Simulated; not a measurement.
**Stack of 2H-WSe2 under Zr2CS2 MXene, upper layer turned by 180° in a perpendicular field**

Wanted: the out-of-plane response of the stack of 2H-WSe2 under Zr2CS2 MXene, upper layer turned by 180°. A positive field points along +c.

Program: an electronic-structure code. Level of theory: plane-wave DFT, PBE-D3(BJ), built-in PAW, in the first sound run; inputs show where later runs differ. Results are calculated unless marked as measured.

**1. The structure**

The cell holds 8 atoms: 2 Se, 1 W, 2 S, 2 Zr and 1 C. Cell: a = 3.304 Å, b = 3.304 Å, c = 57.011 Å, α = 90.0°, β = 90.0°, γ = 120.0°. Regions: layer 1: 2H-WSe2, 3 atoms (2 Se and 1 W); layer 2: Zr2CS2 MXene, 5 atoms (2 S, 2 Zr and 1 C). Vacuum lies along c.

**2. Relaxing the slab**

The starting cell is a guess, so the in-plane lattice and the atoms are relaxed first, with the slab cut off from its images along the normal.

The input, input.yaml:

```yaml
crystal:
  lattice:
    - [3.3045, 0.0, 0.0]
    - [-1.65225, 2.8617809468, 0.0]
    - [0.0, 0.0, 57.0106464665]
  atoms:
    - { symbol: Se, position: [0.3333333333, 0.6666666667, 0.3858928352] }
    - { symbol: W, position: [0.0, 0.0, 0.4186967777] }
    - { symbol: Se, position: [0.3333333333, 0.6666666667, 0.4515007201] }
    - { symbol: S, position: [0.0, 0.0, 0.5049994995] }
    - { symbol: Zr, position: [0.6666666667, 0.3333333333, 0.536790009] }
    - { symbol: C, position: [0.3333333333, 0.6666666667, 0.5595533322] }
    - { symbol: Zr, position: [0.0, 0.0, 0.5823166554] }
    - { symbol: S, position: [0.6666666667, 0.3333333333, 0.6141071648] }
  periodic: [true, true, false]
kpoints:
  mp_grid: { grid: [12, 12, 1] }
hamiltonian:
  xc: pbe
  dispersion: d3bj
scf:
  occupations: { method: fermi_dirac, width: 0.05 }
  convergence: { dr2_threshold: 1.0e-09 }
relax:
  f_tol: 0.004
  max_steps: 90
  cell: {}
output:
  write_potential: true
  write_density: true
  volumetric_format: npy
```

Command:

```sh
> dft run input.yaml --threads 4 --pin off --max-ram 6144MiB --backend cpu --events-out ev --progress --plain --runs-dir out
```

Numbers of over 12 decimals in the logs are rounded to 6 here.

Output:

```text
Warning: relax.cell: scf.convergence.dr2_threshold = 1e-9 eV is looser than the 1.5108882616e-10 eV advised for a relaxation that steers and ends on the stress (1e-10 eV for each atom of the cell: 8, times the square of relax.cell.stress_2d_tol = 0.05 N/m over 23.0 Å (the atoms' height at the walk's start and 5 Å past either face), 2.173e-2 GPa, over a crystal's default 0.05). What an SCF threshold leaves in a stress goes as its square root, and in the free energy as the threshold itself, and one threshold admits the most on a small cell: [figures from the program's tests cut] Set scf.convergence.dr2_threshold to 1.5108882616e-10 eV or tighter. [rest of the remark cut]
Engine: dft, aarch64-unknown-linux-gnu
Pseudopotentials: kind: paw
Pseudopotential: Se, paw, valence charge 16, recommended cutoff 420 eV (normal), Se.paw
Pseudopotential: W, paw, valence charge 14, recommended cutoff 420 eV (normal), W.paw
Pseudopotential: S, paw, valence charge 6, recommended cutoff 420 eV (normal), S.paw
Pseudopotential: Zr, paw, valence charge 12, recommended cutoff 420 eV (normal), Zr.paw
Pseudopotential: C, paw, valence charge 4, recommended cutoff 420 eV (normal), C.paw
Functional definition: PBE
  parameter kappa = 0.804
  parameter beta = 0.066725
  exchange = pbe_x(kappa = kappa, mu = beta*pi^2/3)
  correlation = pbe_c(beta = beta)
Crystal: 8 atoms, lattice volume = 539.136 Å³
Basis set: ecut = 420 eV, 10739 PW (Γ), exchange–correlation on 48×48×768 points (8 copies of the dense FFT grid, shifted against one another)
Bands: 52, of which v1, the nominal top of the filled ones, is band 43 counted from 1 (42 counted from 0)
Symmetry: 6 space group operations
Space group: P3m1 (ITA 156), of the structure as read, at distance tolerance 8.1e-5 Å
k-points: 19 of 144 (time reversal used)
Non-local potential: Se, projectors of the file, l = 0: 2, l = 1: 2, l = 2: 3, l = 3: 1
Non-local potential: W, projectors of the file, l = 0: 3, l = 1: 2, l = 2: 2, l = 3: 1
Non-local potential: S, projectors of the file, l = 0: 2, l = 1: 2, l = 2: 2
Non-local potential: Zr, projectors of the file, l = 0: 3, l = 1: 2, l = 2: 2, l = 3: 2
Non-local potential: C, projectors of the file, l = 0: 2, l = 1: 2, l = 2: 1
PAW form: soft (Blöchl's): semilocal exchange-correlation on the pseudo side does not see the compensation charge
PAW one-centre angular grid: Se, 590 points (default); XC on 64 Gauss nodes
PAW one-centre angular grid: W, 590 points (default); XC on 64 Gauss nodes
PAW one-centre angular grid: S, 110 points (default); XC on 64 Gauss nodes
PAW one-centre angular grid: Zr, 590 points (default); XC on 64 Gauss nodes
PAW one-centre angular grid: C, 110 points (default); XC on 64 Gauss nodes
Initial density: superposition of atomic densities (neutral atoms: chi_scale 0, normalization atom), corrected by the library's trained network
Initial wavefunctions: pseudopotential atomic-orbital guess
Functional: x = pbe(κ = 0.804, μ = 0.219515), c = pbe(β = 0.066725)
SCF iter   1: F=—  HF=-31755.191004 eV  |F-HF|=—  |Δ(HF+E_count)|=         —  Δρ=2.68e-3  dr2=7.83e-1  ethr=1.77e-3  ⟨swp⟩=11.7  Hψ=5763  notcnv=0  defer=11
preconditioner: auto → LDOS  [metal: Δε(μ)=0.068 eV  Ē_g=7.418 eV  σ=0.050 eV  W_gap=0.32  n_scr=36 (ndim 8)  ℏωp=10.4 eV  f_vac=0.708  D(μ)=2.17/eV (n_scr^D=14)  β→1.0]
SCF iter   2: F=—  HF=-31763.959962 eV  |F-HF|=—  |Δ(HF+E_count)|=    8.77e0  Δρ=4.16e-2  dr2=9.92e2  ethr=9.10e-4  ⟨swp⟩=5.7  Hψ=2260  notcnv=0  defer=40  recentre
SCF iter   3: F=—  HF=-31755.183126 eV  |F-HF|=—  |Δ(HF+E_count)|=    8.78e0  Δρ=2.02e-3  dr2=6.53e-1  ethr=9.10e-4  ⟨swp⟩=4.3  Hψ=2162  notcnv=0  defer=14
SCF iter   4: F=—  HF=-31755.176790 eV  |F-HF|=—  |Δ(HF+E_count)|=   6.34e-3  Δρ=1.78e-3  dr2=5.74e-1  ethr=7.59e-4  ⟨swp⟩=1.4  Hψ=1248  notcnv=0  defer=15
SCF iter   5: F=—  HF=-31755.162014 eV  |F-HF|=—  |Δ(HF+E_count)|=   1.48e-2  Δρ=9.83e-4  dr2=3.41e-1  ethr=6.68e-4  ⟨swp⟩=1.3  Hψ=1089  notcnv=0  defer=14
SCF iter   6: F=—  HF=-31755.154440 eV  |F-HF|=—  |Δ(HF+E_count)|=   7.57e-3  Δρ=8.00e-4  dr2=4.21e-2  ethr=3.96e-4  ⟨swp⟩=2.3  Hψ=1107  notcnv=0  defer=22
SCF iter   7: F=—  HF=-31755.152174 eV  |F-HF|=—  |Δ(HF+E_count)|=   2.27e-3  Δρ=3.97e-4  dr2=2.83e-2  ethr=4.90e-5  ⟨swp⟩=2.0  Hψ=1525  notcnv=0  defer=40
SCF iter   8: F=—  HF=-31755.151486 eV  |F-HF|=—  |Δ(HF+E_count)|=   6.88e-4  Δρ=2.48e-4  dr2=1.96e-3  ethr=3.29e-5  ⟨swp⟩=1.7  Hψ=986  notcnv=0  defer=40
SCF iter   9: F=—  HF=-31755.151535 eV  |F-HF|=—  |Δ(HF+E_count)|=   4.87e-5  Δρ=1.37e-4  dr2=7.79e-3  ethr=2.28e-6  ⟨swp⟩=2.7  Hψ=1334  notcnv=0  defer=40
SCF iter  10: F=—  HF=-31755.151403 eV  |F-HF|=—  |Δ(HF+E_count)|=   1.32e-4  Δρ=3.75e-5  dr2=1.55e-4  ethr=2.28e-6  ⟨swp⟩=1.3  Hψ=978  notcnv=0  defer=40
SCF iter  11: F=—  HF=-31755.151421 eV  |F-HF|=—  |Δ(HF+E_count)|=   1.78e-5  Δρ=2.89e-5  dr2=1.38e-5  ethr=1.80e-7  ⟨swp⟩=2.7  Hψ=1426  notcnv=0  defer=40
SCF iter  12: F=—  HF=-31755.151412 eV  |F-HF|=—  |Δ(HF+E_count)|=   9.11e-6  Δρ=2.33e-5  dr2=3.99e-5  ethr=1.60e-8  ⟨swp⟩=3.1  Hψ=1725  notcnv=0  defer=40
SCF iter  13: F=—  HF=-31755.151418 eV  |F-HF|=—  |Δ(HF+E_count)|=   6.25e-6  Δρ=8.24e-6  dr2=2.27e-6  ethr=1.60e-8  ⟨swp⟩=1.7  Hψ=1079  notcnv=0  defer=40
SCF iter  14: F=—  HF=-31755.151424 eV  |F-HF|=—  |Δ(HF+E_count)|=   6.01e-6  Δρ=1.57e-6  dr2=7.47e-8  ethr=2.64e-9  ⟨swp⟩=2.9  Hψ=1538  notcnv=0  defer=40
SCF iter  15: F=—  HF=-31755.151424 eV  |F-HF|=—  |Δ(HF+E_count)|=   1.08e-8  Δρ=5.65e-7  dr2=8.02e-9  ethr=8.69e-11  ⟨swp⟩=3.1  Hψ=1856  notcnv=0  defer=40
SCF iter  16: F=-31755.151424 eV  HF=-31755.151424 eV  |F-HF|=7.46e-10  |Δ(HF+E_count)|=   2.03e-9  Δρ=1.69e-7  dr2=5.27e-10  ethr=1.16e-12  ⟨swp⟩=11.1  Hψ=8773  notcnv=0
SCF 1 converged in 16 iterations: F = -31755.151424 eV  dr2 = 5.27e-10
  greatest PAW one-centre occupation: 1.000 electrons in one spin orbital (limit 2), on the Se atom at site 2 (counted from 0), in its partial waves of l = 2
relax step   1: F+E_penalty+E_count = -31755.15142405 eV  Δ(F+E_penalty+E_count) = +0.000e0 eV  max|allowed force component| = 2.569e0 eV/Å  Δτ_max = 0.0000 Å  P = -0.434 N/m  Ω = 539.136 Å³  fix = [c, alpha, beta]  reactions: c -0.000 N/m  (16 SCF iters, accepted)
Crystal: 8 atoms, lattice volume = 540.817 Å³
Initial density: handed on by an earlier stage of this run
Initial wavefunctions: those handed on with the density
iter 1 solved again at ethr=6.88e-4 eV; its pass at ethr=3.10e-3 eV (dr2=5.91e-1 eV) is discarded
[...]
relax step   5: F+E_penalty+E_count = -31756.13380720 eV  Δ(F+E_penalty+E_count) = -2.043e-3 eV  max|allowed force component| = 1.014e-1 eV/Å  Δτ_max = 0.0097 Å  P = -0.186 N/m  Ω = 564.521 Å³  energy of the carried Pulay correction = -2.163e-3 eV  fix = [c, alpha, beta]  reactions: c -0.000 N/m  (9 SCF iters, accepted)
[...]
relax step   6: F+E_penalty+E_count = -31756.15392684 eV  Δ(F+E_penalty+E_count) = -2.012e-2 eV  max|allowed force component| = 1.054e-1 eV/Å  Δτ_max = 0.1930 Å  P = -0.254 N/m  Ω = 564.729 Å³  energy of the carried Pulay correction = -2.180e-3 eV  fix = [c, alpha, beta]  reactions: c -0.000 N/m  (12 SCF iters, accepted)
[...]
relax step   7: F+E_penalty+E_count = -31756.15515470 eV  Δ(F+E_penalty+E_count) = -1.228e-3 eV  max|allowed force component| = 6.938e-2 eV/Å  Δτ_max = 0.0334 Å  P = -0.010 N/m  Ω = 565.043 Å³  energy of the carried Pulay correction = -2.207e-3 eV  fix = [c, alpha, beta]  reactions: c -0.000 N/m  (10 SCF iters, accepted)
[...]
relax step   8: F+E_penalty+E_count = -31756.15555806 eV  Δ(F+E_penalty+E_count) = -4.034e-4 eV  max|allowed force component| = 1.118e-2 eV/Å  Δτ_max = 0.0109 Å  P = -0.012 N/m  Ω = 564.916 Å³  energy of the carried Pulay correction = -2.196e-3 eV  fix = [c, alpha, beta]  reactions: c -0.000 N/m  (9 SCF iters, accepted)
[...]
relax step   9: F+E_penalty+E_count = -31756.15556398 eV  Δ(F+E_penalty+E_count) = -5.922e-6 eV  max|allowed force component| = 2.571e-3 eV/Å  Δτ_max = 0.0026 Å  P = -0.002 N/m  Ω = 564.944 Å³  energy of the carried Pulay correction = -2.198e-3 eV  fix = [c, alpha, beta]  reactions: c -0.000 N/m  (8 SCF iters, accepted)
Initial wavefunctions: pseudopotential atomic-orbital guess (no wavefunctions were taken with the density)
iter 1 solved again at ethr=2.74e-7 eV; its pass at ethr=3.10e-3 eV (dr2=2.35e-4 eV) is discarded
SCF iter   1: F=—  HF=-31756.148115 eV  |F-HF|=—  |Δ(HF+E_count)|=         —  Δρ=2.82e-4  dr2=1.31e-5  ethr=2.74e-7  ⟨swp⟩=6.1  Hψ=9712  notcnv=0
preconditioner: auto → LDOS  [insulator: Δε(μ)=0.181 eV  Ē_g=7.769 eV  σ=0.050 eV  W_gap=0.72  n_scr=36 (ndim 8)  ℏωp=10.1 eV  f_vac=0.728  D(μ)=0.70/eV (n_scr^D=8)  ε∞_Penn≈2.7  β→1.0]
SCF iter   2: F=—  HF=-31756.158400 eV  |F-HF|=—  |Δ(HF+E_count)|=   1.03e-2  Δρ=2.39e-5  dr2=9.12e-6  ethr=1.53e-8  ⟨swp⟩=4.7  Hψ=2662  notcnv=0
SCF iter   3: F=—  HF=-31756.158352 eV  |F-HF|=—  |Δ(HF+E_count)|=   4.74e-5  Δρ=2.14e-5  dr2=9.25e-6  ethr=1.06e-8  ⟨swp⟩=3.0  Hψ=1566  notcnv=0
SCF iter   4: F=—  HF=-31756.158396 eV  |F-HF|=—  |Δ(HF+E_count)|=   4.37e-5  Δρ=1.01e-5  dr2=1.47e-6  ethr=1.06e-8  ⟨swp⟩=2.6  Hψ=1323  notcnv=0
SCF iter   5: F=—  HF=-31756.158409 eV  |F-HF|=—  |Δ(HF+E_count)|=   1.34e-5  Δρ=2.66e-6  dr2=2.95e-7  ethr=1.70e-9  ⟨swp⟩=3.2  Hψ=1749  notcnv=0
SCF iter   6: F=—  HF=-31756.158411 eV  |F-HF|=—  |Δ(HF+E_count)|=   1.28e-6  Δρ=9.99e-7  dr2=3.85e-8  ethr=3.43e-10  ⟨swp⟩=2.9  Hψ=1537  notcnv=0
SCF iter   7: F=—  HF=-31756.158411 eV  |F-HF|=—  |Δ(HF+E_count)|=   5.56e-7  Δρ=5.02e-7  dr2=4.52e-9  ethr=4.48e-11  ⟨swp⟩=3.1  Hψ=1760  notcnv=0
SCF iter   8: F=-31756.158411 eV  HF=-31756.158411 eV  |F-HF|=1.42e-8  |Δ(HF+E_count)|=   9.00e-8  Δρ=1.60e-7  dr2=2.29e-10  ethr=1.16e-12  ⟨swp⟩=14.2  Hψ=9037  notcnv=0
SCF 10 converged in 8 iterations: F = -31756.158411 eV  dr2 = 2.29e-10
relax step  10: F+E_penalty+E_count = -31756.15841122 eV  Δ(F+E_penalty+E_count) = -2.847e-3 eV  max|allowed force component| = 1.941e-3 eV/Å  Δτ_max = 0.0000 Å  P = +0.038 N/m  Ω = 564.944 Å³  fix = [c, alpha, beta]  reactions: c +0.000 N/m  stress off target by 3.78e-2 N/m on what of the cell is left free  SCF on the basis re-selected at this cell (its energy is not comparable with the rows above)  (8 SCF iters)
basis re-selected at this cell: Δ(F+E_penalty+E_count) = -2.847e-3 eV, ΔP = +0.040 N/m vs the last step (what re-selecting the basis moved, of the pressure what is left beyond the Pulay correction that the steps carried, after the strain that the cell walked since its last selection, with what the two solves' SCF thresholds leave and, on support functions, any second-order correction that the steps lacked; it is no m [...]
WARN: The output density's exchange-correlation potential varies sharply where the density is thin. Do not read a vacuum level from v_tot or v_xc, or from such a field of the output density. On a cell that repeats whose density bears no net charge and no dipole along the vacuum's axis use v_es (v_loc + v_h of the components); under efield.dipole_correction with no amplitude use v_es + v_field, which holds any externa [...]
SCF converged after 8 iterations
Free energy (F): -31756.158411 eV
Harris-Foulkes:  -31756.158411 eV  (|F-HF|=1.42e-8)
Internal energy: -31756.151733 eV  (E = F + TS)
E sigma→0 (E₀):  -31756.155072 eV
Entropy (-TS):   -0.006678 eV (-0.835 meV/atom)
Fermi energy:    -5.650523 eV
--- Per-component energies (eV) ---
  E_band       = -2531.453543
  E_kinetic    = 1660.132003
  E_local      = -656469.189587  (includes V_loc(G=0)·N_el)
  E_nonlocal   = -949.910729
  E_hartree    = 327073.828969
  E_xc         = -1044.955297
  E_vxc        = -1056.754306  (∫ρ·V_xc dr)
  E_paw        = -19591.900364  (= ΣΔE_a)
  E_vpaw       = 136.610321  (= ΣTr[D̂ρ^β])
  E_aug_tail   = -0.001185  (compensation charges beyond the density's cutoff)
  E_ewald      = 317568.801672
  E_disp       = -2.957215  (pairwise vdW)
  E_smearing   = -0.006678  (= −TS)
  E_closure    = 0.000000  (closes the sum)
  Σ components = -31756.158411   (vs F -31756.158411, Δ=0.00e0)
--- Forces (eV/Å), atoms counted from 1 ---
  atom   1  Se    -0.00000000     0.00000000     0.00046651
  atom   2  W      0.00000000    -0.00000000    -0.00194144
  atom   3  Se     0.00000000     0.00000000     0.00142200
  atom   4  S      0.00000000     0.00000000    -0.00144656
  atom   5  Zr     0.00000000    -0.00000000     0.00088694
  atom   6  C      0.00000000     0.00000000     0.00085304
  atom   7  Zr     0.00000000     0.00000000    -0.00189939
  atom   8  S      0.00000000    -0.00000000     0.00165885
  max |Σ_I F_I| component: 4.61e-8 eV/Å
--- 2D stress c σ (N/m, compression-positive) ---
        0.037762      -0.000000      -0.000000
       -0.000000       0.037762      -0.000000
       -0.000000      -0.000000       0.000000
  P = ½ c Tr σ = 0.0378 N/m
--- Band table (eV; the first three rows and the last of 19) ---
  k-point 0: bands = [... 39 lower, -6.3391, -5.4607, -5.1663, -5.1663, -4.2303, -4.2303, -4.0582, -2.9723, ... 5 higher]
  k-point 1: bands = [... 39 lower, -6.1797, -5.8906, -5.5566, -5.5292, -4.3445, -3.8913, -3.7652, -3.1792, ... 5 higher]
  k-point 2: bands = [... 39 lower, -6.8215, -6.2253, -5.9867, -5.9633, -4.8155, -3.5608, -3.4570, -3.3902, ... 5 higher]
  k-point 18: bands = [... 39 lower, -7.7884, -7.7851, -7.7671, -5.7377, -4.4403, -3.0971, -2.8575, -2.8484, ... 5 higher]
  the weakly bound empty levels are not read free of the cell's end (no_gap_told)
--- Relaxed structure (9 steps of the walk, 9 accepted, 1 SCFs on fresh bases) ---
  F+E_penalty+E_count = -31756.15841122 eV   max|allowed force component| = 1.941e-3 eV/Å   (the final SCF, on the basis selected at the relaxed cell)
  cell:  # Å, volume = 564.9443 Å³
    - [3.382669, 0, 0]
    - [-1.691335, 2.929477, 0]
    - [0, 0, 57.0106464665]
  atoms:
    - { symbol: Se, position: [0.333333, 0.666667, 0.397201] }
    - { symbol: W, position: [5.2386140399209425e-18, -3.238150488543893e-17, 0.426134] }
    - { symbol: Se, position: [0.333333, 0.666667, 0.454923] }
    - { symbol: S, position: [-2.3010329005295042e-17, -3.23815048854389e-17, 0.503588] }
    - { symbol: Zr, position: [0.666667, 0.333333, 0.531760] }
    - { symbol: C, position: [0.333333, 0.666667, 0.555019] }
    - { symbol: Zr, position: [-3.032344838905339e-17, -3.238150488543895e-17, 0.578614] }
    - { symbol: S, position: [0.666667, 0.333333, 0.606618] }
```

Wall time 2.5 min (4 threads of Arm Neoverse V2, shared host); peak memory 1.3 GiB; 9.6 min of CPU time.

Step by step:

```
step  energy less that of the first step (eV)  largest force component (eV/Å)  volume (Å³)
   1                                   0.0000                          2.5689       539.14
   2                                  -0.8110                          0.3892       540.82
   3                                  -0.8649                          0.9315       572.41
   4                                  -0.9803                          0.1043       564.45
   5                                  -0.9824                          0.1014       564.52
   6                                  -1.0025                          0.1054       564.73
   7                                  -1.0037                          0.0694       565.04
   8                                  -1.0041                          0.0112       564.92
   9                                  -1.0041                          0.0026       564.94
 10*                                  -1.0070                          0.0019       564.94
```

Relaxation steps marked * repeat the geometry before them on a plane-wave basis chosen anew for their cell, so energy and pressure can jump there.

Forces are held to the 6 operations that the run works with; a distortion that breaks them can't arise in this run.

```
cell as run  before  after  change
      a (Å)   3.304  3.383  +2.4 %
      b (Å)   3.304  3.383  +2.4 %
```

The atoms that moved most (Å, along periodic axes as changes of fractional coordinates times the final cell, across vacuum about the mean position):

```
atom     dx     dy      dz  length
 Se1  0.000  0.000   0.645   0.645
  S8  0.000  0.000  -0.427   0.427
  W2  0.000  0.000   0.424   0.424
 Zr5  0.000  0.000  -0.287   0.287
  C6  0.000  0.000  -0.258   0.258
 Zr7  0.000  0.000  -0.211   0.211
 Se3  0.000  0.000   0.195   0.195
  S4  0.000  0.000  -0.080   0.080
```

The relaxed structure:

```cif
data_structure
_symmetry_space_group_name_H-M 'P 1'
_symmetry_Int_Tables_number 1
_cell_length_a 3.3827
_cell_length_b 3.3827
_cell_length_c 57.0106
_cell_angle_alpha 90.000
_cell_angle_beta 90.000
_cell_angle_gamma 120.000
_cell_volume 564.94
loop_
_atom_site_label
_atom_site_type_symbol
_atom_site_fract_x
_atom_site_fract_y
_atom_site_fract_z
_atom_site_occupancy
Se1 Se 0.33333 0.66667 0.39720 1
W2 W 0.00000 0.00000 0.42613 1
Se3 Se 0.33333 0.66667 0.45492 1
S4 S 0.00000 0.00000 0.50359 1
Zr5 Zr 0.66667 0.33333 0.53176 1
C6 C 0.33333 0.66667 0.55502 1
Zr7 Zr 0.00000 0.00000 0.57861 1
S8 S 0.66667 0.33333 0.60662 1
```

This step gave:

```
energy at zero smearing : -31756.1551 eV
```

The lattice constant a goes from 3.304 to 3.383 Å.

[end of part 1 of 4]

[Logs are printed without paths, hosts, clocks, repeated set-up lines and the standing remarks that a program may print on its own settings, such as how far it seeks lower states.]

[Hosts, paths, dates, database ids (printed as entryN), source tags and the programs' standing remarks are cut or masked in the printed files.]

[Maps of the electrostatic potential energy from the program leave out the sawtooth potential of an applied field or a dipole correction, so their vacuum need not be flat; planar profiles and work functions include it.]
